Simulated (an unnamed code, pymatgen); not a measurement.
**Powder indexing, worked**

The list is the powder pattern of one crystalline phase, taken with neutrons of λ = 2.0775 Å. Its formula is NaCu2Ni2Sb2.

Calculated pattern (pymatgen): kinematic powder neutron diffraction, constant wavelength, bound coherent scattering lengths of natural elements, Lorentz factor 1/(sin² θ cos θ), nuclear scattering alone, isotropic B of 1.41 Å² (Sb), 1.42 Å² (Cu), 1.62 Å² (Ni) and 1.52 Å² (Na). In this Laue class inequivalent planes fall at the same angle; a line is named by one strong member, which may differ between radiations. Listed are lines of intensity 0.5 or more between 0° and 80°.

```tsv
2θ (°)	I
13.495	100.0
34.102	3.7
35.032	1.9
38.554	6.0
41.279	4.0
47.095	34.0
50.597	1.3
58.377	54.1
60.441	70.3
62.244	30.1
62.619	4.1
71.255	0.9
71.781	23.7
71.956	0.6
74.018	1.8
75.829	7.6
79.974	13.2
```

Q: What are the crystal system, the lattice parameters and the possible space groups?

The lines index on hexagonal axes, where 1/d² = 4(h² + hk + k²)/(3a²) + l²/c². Least squares over the listed lines gives 4/(3a²) = 0.078264 and 1/c² = 0.001422 Å⁻².

```
2θ (°)  1/d² obs     hkl  1/d² calc
13.495   0.01279     003    0.01279
34.102   0.07968     101    0.07969
35.032   0.08395     012    0.08395
38.554   0.10101     104    0.10101
41.279   0.11515     009    0.11515
47.095   0.14792     107    0.14792
50.597   0.16924     018    0.16925
58.377   0.22042  1 0 10    0.22042
60.441   0.23479     110    0.23479
62.244   0.24759     113    0.24759
62.619   0.25028  0 1 11    0.25028
71.255   0.31448     021    0.31448
71.781   0.31851  1 0 13    0.31851
71.956   0.31986  0 0 15    0.31986
74.018   0.33580     024    0.33580
75.829   0.34995     119    0.34994
79.974   0.38272     027    0.38272
```

Cell: a = 4.1275 Å, c = 26.5224 Å; volume 391.3 Å³.

All indices obey -h+k+l=3n, so the lattice is rhombohedrally centred (R). The space group sets no further condition on zones or rows. Absences alone leave R3, R-3, R32, R3m and R-3m; intensities must choose among them.

In the model, 3 formula units of NaCu2Ni2Sb2 fill the cell, 18.6 Å³ a site, density 6.51 g/cm³.

Structure used (NaCu₂Ni₂Sb₂, R-3m (no. 166)):

```
site  atom    x    y       z
  6c    Sb  1/3  2/3  0.9154
  6c    Cu  1/3  2/3  0.8153
  6c    Ni  2/3  1/3  0.7861
  3a    Na    0    0       0
```

The structure is made up (other elements in a known structure type) and was relaxed with DFT (PBE) in that symmetry; it need not be stable.

Wall times of the underlying runs (NaCu2Ni2Sb2), all on 4 threads of Arm Neoverse V2, shared host:

| program | run | level | atoms | k-mesh | cutoff | wall time |
| --- | --- | --- | --- | --- | --- | --- |
| pymatgen | neutron powder pattern | – | – | – | – | 1.1 s |
| unnamed code | cell relaxation | PBE, spin-polarised | 7 | 8×8×8 | 420 eV | 2.6 min |

[Logs are printed without paths, hosts, clocks, repeated set-up lines and the standing remarks that a program may print on its own settings, such as how far it seeks lower states.]

[A formula made up here can match a known compound.]
